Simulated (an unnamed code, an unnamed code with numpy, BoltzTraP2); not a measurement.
# SrTlI3 (invented, perovskite type): deformation potentials from strained cells, part 2 of 2

What does a small strain do to the gap and valleys of SrTlI3 (invented, perovskite type)? The cell was relaxed beforehand at this level; its volume lies 20.5 % under that of the starting entry.

unnamed code; DFT PBEsol, scalar-relativistic, plane waves, PAW.

So far. Step 6 (Strained cell: along z, +0.5 %): At this level the gap is 2.46 eV on the k-mesh of the self-consistent run, which can miss the band edges. Step 7 (Strained cell: along z, -0.5 %): The run ends at a pressure of 0.07 GPa.

### Step 8. Strained cell: shear along [111], +0.5 %

A shear along [111] gives the trigonal potential and C44.

The cell differs from the one that the last finished run ended in (c 6.231 → 6.262 Å, α 90.0 → 89.4°, β 90.0 → 89.4°, γ 90.0 → 89.4°).

Contents of input.yaml:

```yaml
crystal:
  lattice:
    - [6.2620206224, 0.0313101031, 0.0313101031]
    - [0.0313101031, 6.2620206224, 0.0313101031]
    - [0.0313101031, 0.0313101031, 6.2620206224]
  atoms:
    - { symbol: Tl, position: [0.0, 0.0, 0.0] }
    - { symbol: Sr, position: [0.5, 0.5, 0.5] }
    - { symbol: I, position: [0.5, 0.5, 0.0] }
    - { symbol: I, position: [0.5, 0.0, 0.5] }
    - { symbol: I, position: [0.0, 0.5, 0.5] }
kpoints:
  mp_grid: { grid: [4, 4, 4] }
hamiltonian:
  xc: pbesol
scf:
  occupations: { method: gaussian, width: 0.01 }
  n_extra_bands: 9
output:
  forces: true
  stress: true
  eigenvalues: true
  eigenstates:
    kpoints:
      - [0.0, 0.0, 0.5]
      - [0.0, 0.5, 0.0]
      - [0.5, 0.0, 0.0]
      - [-0.24318565, -0.24318565, -0.24318565]
      - [-0.24318565, -0.24318565, 0.24318565]
      - [-0.24318565, 0.24318565, -0.24318565]
      - [-0.24318565, 0.24318565, 0.24318565]
      - [0.0, 0.5, 0.5]
      - [0.5, 0.0, 0.5]
      - [0.5, 0.5, 0.0]
      - [0.5, 0.5, 0.5]
  write_potential: true
  volumetric_format: npy
```

The run is started by

```console
> dft run input.yaml --threads 4 --pin off --max-ram 9216MiB --backend cpu --events-out ev --progress --plain --runs-dir out
```

Numbers of over 12 decimals in the logs are rounded to 6 here.

Output:

```text
[...]
Crystal: 5 atoms, lattice volume = 245.534 Å³
Basis set: ecut = 420 eV, 4801 PW (Γ), exchange–correlation on 90×90×90 points (8 copies of the dense FFT grid, shifted against one another)
Bands: 46, of which v1, the nominal top of the filled ones, is band 37 counted from 1 (36 counted from 0)
Symmetry: 12 space group operations
[...]
k-points: 13 of 64
[...]
k-point 0: bands = [... 33 lower, 2.5251, 2.7389, 2.7787, 2.7787, 6.7143, 6.7573, 6.7573, 7.1236, ... 5 higher]
  k-point 1: bands = [... 33 lower, 2.3943, 2.4400, 2.6890, 2.7377, 6.0221, 6.4984, 6.5324, 7.1747, ... 5 higher]
  k-point 2: bands = [... 33 lower, 2.2351, 2.3771, 2.6872, 2.7418, 5.5530, 6.3215, 6.3613, 7.2277, ... 5 higher]
  k-point 12: bands = [... 33 lower, 1.6431, 3.0788, 3.0870, 3.0870, 6.6695, 6.7083, 6.7083, 8.8044, ... 5 higher]
[key lines of the parts left out:]
SCF converged after 7 iterations
Free energy (F): -37090.093371 eV
Fermi energy:    4.319984 eV
P = ⅓ Tr σ = -0.0064 GPa (-0.064 kbar)
```

The job ended after 3.7 s (4 threads of Intel Xeon 6975P-C (Granite Rapids), shared host; peak memory 0.7 GiB; 13 s of CPU time).

From the run's Fermi level; bands 1 to 37 are filled. Levels at the listed points:

```
     k1       k2       k3  band 35 (eV)  band 36 (eV)  band 37 (eV)  band 38 (eV)  band 39 (eV)  band 40 (eV)
      0        0      0.5        -1.943        -1.633        -1.578         1.233         2.002         2.041
      0      0.5        0        -1.943        -1.633        -1.578         1.233         2.002         2.041
    0.5        0        0        -1.943        -1.633        -1.578         1.233         2.002         2.041
-0.2432  -0.2432  -0.2432          -1.6          -1.6        -1.549         1.403         2.213         2.213
-0.2432  -0.2432   0.2432        -1.647        -1.631        -1.557         1.381          2.16          2.19
-0.2432   0.2432  -0.2432        -1.647        -1.631        -1.557         1.381          2.16          2.19
-0.2432   0.2432   0.2432        -1.647        -1.631        -1.557         1.381          2.16          2.19
      0      0.5      0.5        -2.187        -2.171         -1.24          1.57         1.938         1.973
    0.5        0      0.5        -2.187        -2.171         -1.24          1.57         1.938         1.973
    0.5      0.5        0        -2.187        -2.171         -1.24          1.57         1.938         1.973
    0.5      0.5      0.5        -1.241        -1.233        -1.233          2.35         2.388         2.388
```

The run ends at a pressure of -0.01 GPa.

### Step 9. Strained cell: shear along [111], -0.5 %

The same strain reversed: the difference of the two runs gives the linear term.

The cell differs from the one that the last finished run ended in (α 89.4 → 90.6°, β 89.4 → 90.6°, γ 89.4 → 90.6°).

input.yaml: that of step 8 with these lines changed.

```diff
@@ -2,5 +2,5 @@
   lattice:
-    - [6.2620206224, 0.0313101031, 0.0313101031]
-    - [0.0313101031, 6.2620206224, 0.0313101031]
-    - [0.0313101031, 0.0313101031, 6.2620206224]
+    - [6.2620206224, -0.0313101031, -0.0313101031]
+    - [-0.0313101031, 6.2620206224, -0.0313101031]
+    - [-0.0313101031, -0.0313101031, 6.2620206224]
   atoms:
```

Output:

```text
[...]
Crystal: 5 atoms, lattice volume = 245.534 Å³
Basis set: ecut = 420 eV, 4835 PW (Γ), exchange–correlation on 90×90×90 points (8 copies of the dense FFT grid, shifted against one another)
Bands: 46, of which v1, the nominal top of the filled ones, is band 37 counted from 1 (36 counted from 0)
Symmetry: 12 space group operations
[...]
k-points: 13 of 64
[...]
k-point 0: bands = [... 33 lower, 2.5096, 2.7548, 2.7548, 2.7880, 6.7293, 6.7293, 6.7702, 7.1229, ... 5 higher]
  k-point 1: bands = [... 33 lower, 2.3943, 2.4397, 2.6896, 2.7373, 6.0221, 6.4995, 6.5312, 7.1748, ... 5 higher]
  k-point 2: bands = [... 33 lower, 2.2351, 2.3771, 2.6874, 2.7417, 5.5529, 6.3228, 6.3600, 7.2278, ... 5 higher]
  k-point 12: bands = [... 33 lower, 1.6431, 3.0817, 3.0817, 3.0894, 6.6827, 6.6827, 6.7207, 8.7872, ... 5 higher]
[key lines of the parts left out:]
SCF converged after 7 iterations
Free energy (F): -37090.093365 eV
Fermi energy:    4.321146 eV
P = ⅓ Tr σ = -0.0064 GPa (-0.064 kbar)
```

Run time: 3.7 s. Hardware: 4 threads; peak memory 0.7 GiB.

From the run's Fermi level; bands 1 to 37 are filled. Levels at the listed points:

```
     k1       k2       k3  band 35 (eV)  band 36 (eV)  band 37 (eV)  band 38 (eV)  band 39 (eV)  band 40 (eV)
      0        0      0.5        -1.944        -1.634        -1.579         1.232         2.002         2.039
      0      0.5        0        -1.944        -1.634        -1.579         1.232         2.002         2.039
    0.5        0        0        -1.944        -1.634        -1.579         1.232         2.002         2.039
-0.2432  -0.2432  -0.2432        -1.654        -1.654        -1.575         1.367         2.155         2.155
-0.2432  -0.2432   0.2432        -1.638        -1.606        -1.551         1.391         2.179         2.207
-0.2432   0.2432  -0.2432        -1.638        -1.606        -1.551         1.391         2.179         2.207
-0.2432   0.2432   0.2432        -1.638        -1.606        -1.551         1.391         2.179         2.207
      0      0.5      0.5        -2.188        -2.172        -1.241         1.569         1.937         1.972
    0.5        0      0.5        -2.188        -2.172        -1.241         1.569         1.937         1.972
    0.5      0.5        0        -2.188        -2.172        -1.241         1.569         1.937         1.972
    0.5      0.5      0.5        -1.239        -1.239        -1.232         2.362         2.362           2.4
```

The run ends at a pressure of -0.01 GPa.

### Step 10. Deformation potentials

Levels of different cells share no zero. Differences between bands need none; single edges are taken against the potential at the nuclei and a deep semicore band.

This step: DFT PBEsol, scalar-relativistic, plane waves, PAW (unnamed code with numpy post-processing).

Numbers from this step:

- bulk modulus: 15.5 GPa
- conduction volume potential: -1.05 eV, from the deepest semicore band
- valence volume potential: -1.115 eV, from the deepest semicore band
- C11: 38.7 GPa
- C12: 3.9 GPa
- C44: 1.4 GPa
- Ξu of the X valleys: 1.903 eV, Herring-Vogt Xi_u of that conduction valley
- uniaxial potential GAMMA-R: 1.744 eV, Herring-Vogt Xi_u of that conduction valley
- effective acoustic potentials: 1.74 eV, electrons, as the scattering model takes them: the volume part, with a shear part where a uniaxial potential or b and d were obtained; below cubic symmetry the r.m.s. over the strain directions that were run, each counted once
- volume deformation potential of the gap: 0.065 eV, dE_gap/dlnV
- pressure coefficient of the gap: -4.2 meV/GPa

Central differences at +-0.005; hydro per unit volume strain; trig: xy = yz = xz; mean over a degenerate set; potential at the nuclei: smooth potential under a Gaussian of 0.2 Å, mean over atoms; neither reference gives absolute potentials. Deformation, by row:

| strain | band | point | kx (Å⁻¹) | ky (Å⁻¹) | kz (Å⁻¹) | dE/d(strain), from the electrostatic potential at the nuclei (eV) | the same from the deepest semicore band (eV) | lowest branch less the mean (eV) | highest branch less the mean (eV) |
| --- | --- | --- | --- | --- | --- | --- | --- | --- | --- |
| hydro | conduction | X | 0 | 0 | -0.502 | 0.468 | -1.05 | - | - |
| hydro | conduction | Γ-R 0.49 | -0.244 | -0.244 | -0.244 | 0.457 | -1.061 | - | - |
| hydro | conduction | M | 0 | -0.502 | -0.502 | 0.398 | -1.12 | - | - |
| hydro | valence | R | -0.502 | -0.502 | -0.502 | 0.403 | -1.115 | 0 | 0 |
| zz | conduction | X | 0 | 0 | -0.502 | 1.728 | 0.119 | - | - |
| zz | conduction | X | 0 | -0.502 | 0 | -0.175 | -1.784 | - | - |
| zz | conduction | Γ-R 0.49 | -0.244 | -0.244 | -0.244 | 0.448 | -1.161 | - | - |
| zz | conduction | M | 0 | -0.502 | -0.502 | 0.998 | -0.611 | - | - |
| zz | conduction | M | -0.502 | -0.502 | 0 | -0.828 | -2.436 | - | - |
| zz | valence | R | -0.502 | -0.502 | -0.502 | 0.395 | -1.214 | -0.693 | 1.385 |
| trig | conduction | X | 0 | 0 | -0.502 | 0.006 | 0.003 | - | - |
| trig | conduction | Γ-R 0.49 | -0.244 | -0.244 | -0.244 | 3.491 | 3.488 | - | - |
| trig | conduction | Γ-R 0.49 | -0.244 | -0.244 | 0.244 | -1.159 | -1.162 | - | - |
| trig | conduction | M | 0 | -0.502 | -0.502 | 0.004 | 0.001 | - | - |
| trig | valence | R | -0.502 | -0.502 | -0.502 | 0.002 | -0.001 | -1.062 | 0.531 |

One per cent more volume, by uniform scaling, moves the gap of 2.47 eV by +1 meV.

### Step 11. Results

* bulk modulus: 15.5 GPa
* conduction volume potential: -1.05 eV, from the deepest semicore band
* valence volume potential: -1.115 eV, from the deepest semicore band
* C11: 38.7 GPa
* C12: 3.9 GPa
* C44: 1.4 GPa
* Ξu of the X valleys: 1.903 eV, Herring-Vogt Xi_u of that conduction valley
* uniaxial potential GAMMA-R: 1.744 eV, Herring-Vogt Xi_u of that conduction valley
* effective acoustic potentials: 1.74 eV, electrons, as the scattering model takes them: the volume part, with a shear part where a uniaxial potential or b and d were obtained; below cubic symmetry the r.m.s. over the strain directions that were run, each counted once
* volume deformation potential of the gap: 0.065 eV, dE_gap/dlnV
* pressure coefficient of the gap: -4.2 meV/GPa

What this shows: The gap changes by 0.07 eV per unit of uniform volume strain, and by -4 meV per GPa of hydrostatic pressure. The gap hardly moves with uniform scaling of the cell. Strain of the matching symmetry splits the higher Γ–R valleys, which are nearly empty at low doping. A stretch along a cube axis splits the equivalent conduction valleys, which repopulates them and changes the conductivity mass. Differences between bands need no reference. Shifts of a single edge depend on the reference, and neither one used here is absolute. Spin–orbit coupling is left out, which can shift and split bands of the heavier elements. The structure was built on a prototype and is not known to exist; its stability against other structures was not tested. A zone-centre mode is imaginary: this structure is unstable and would distort.

[Launcher and loader lines and one remark on files are left out of these logs.]

[Logs are printed without paths, hosts, clocks, repeated set-up lines and the standing remarks that a program may print on its own settings, such as how far it seeks lower states.]

[Hosts, paths, dates, database ids (printed as entryN), source tags and the programs' standing remarks are cut or masked in the printed files.]
